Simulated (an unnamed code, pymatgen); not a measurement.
# MgNb₂ZnFe: calculated diffraction lines

Space group P3m1 (no. 156), a = 2.8959 Å, c = 11.1286 Å.

| site | atom | x | y | z |
| --- | --- | --- | --- | --- |
| 1b | Nb | 1/3 | 2/3 | 0.8236 |
| 1a | Nb | 0 | 0 | 0.1813 |
| 1a | Zn | 0 | 0 | 0.6172 |
| 1c | Fe | 2/3 | 1/3 | 0.0031 |
| 1b | Mg | 1/3 | 2/3 | 0.4099 |

The structure is made up (other elements in a known structure type) and was relaxed with DFT (PBEsol) in that symmetry; it need not be stable.

Predict the lines for neutrons of λ = 1.594 Å, 5° to 75° (all lines), with no thermal factor.

| 2θ (°) | d (Å) | I | hkl |
| --- | --- | --- | --- |
| 8.214 | 11.1286 | 34.3 | 001 |
| 16.470 | 5.5643 | 2.3 | 002 |
| 24.814 | 3.7095 | 0.0 | 003 |
| 33.294 | 2.7821 | 0.6 | 004 |
| 37.059 | 2.5079 | 1.2 | 100 |
| 38.023 | 2.4466 | 32.3 | 011 |
| 40.801 | 2.2864 | 100.0 | 012 |
| 41.966 | 2.2257 | 30.4 | 005 |
| 45.114 | 2.0777 | 56.1 | 103 |
| 50.663 | 1.8628 | 40.9 | 104 |
| 50.898 | 1.8548 | 5.2 | 006 |
| 57.210 | 1.6647 | 5.1 | 015 |
| 60.175 | 1.5898 | 2.0 | 007 |
| 64.613 | 1.4912 | 5.2 | 106 |
| 66.793 | 1.4480 | 53.4 | 110 |
| 67.431 | 1.4359 | 4.1 | 111 |
| 69.328 | 1.4013 | 1.1 | 112 |
| 69.911 | 1.3911 | 0.1 | 008 |
| 72.439 | 1.3488 | 0.0 | 113 |
| 72.820 | 1.3427 | 41.5 | 017 |

The strongest lines are 012 at 40.80°, 103 at 45.11° and 110 at 66.79°. These are simulated lines (pymatgen; kinematic powder neutron diffraction, constant wavelength, bound coherent scattering lengths of natural elements, Lorentz factor 1/(sin² θ cos θ), nuclear scattering alone). In this Laue class inequivalent planes fall at the same angle; a line is named by one strong member, which may differ between radiations.

What the underlying runs cost (MgNb2ZnFe), all on 4 threads of Arm Neoverse V2, shared host:

| program | run | level | atoms | k-mesh | cutoff | wall time |
| --- | --- | --- | --- | --- | --- | --- |
| pymatgen | neutron powder pattern | – | – | – | – | 1 s |
| unnamed code | cell relaxation | PBEsol, spin-polarised | 5 | 8×8×4 | 420 eV | 6.1 min |

[A formula made up here can match a known compound.]
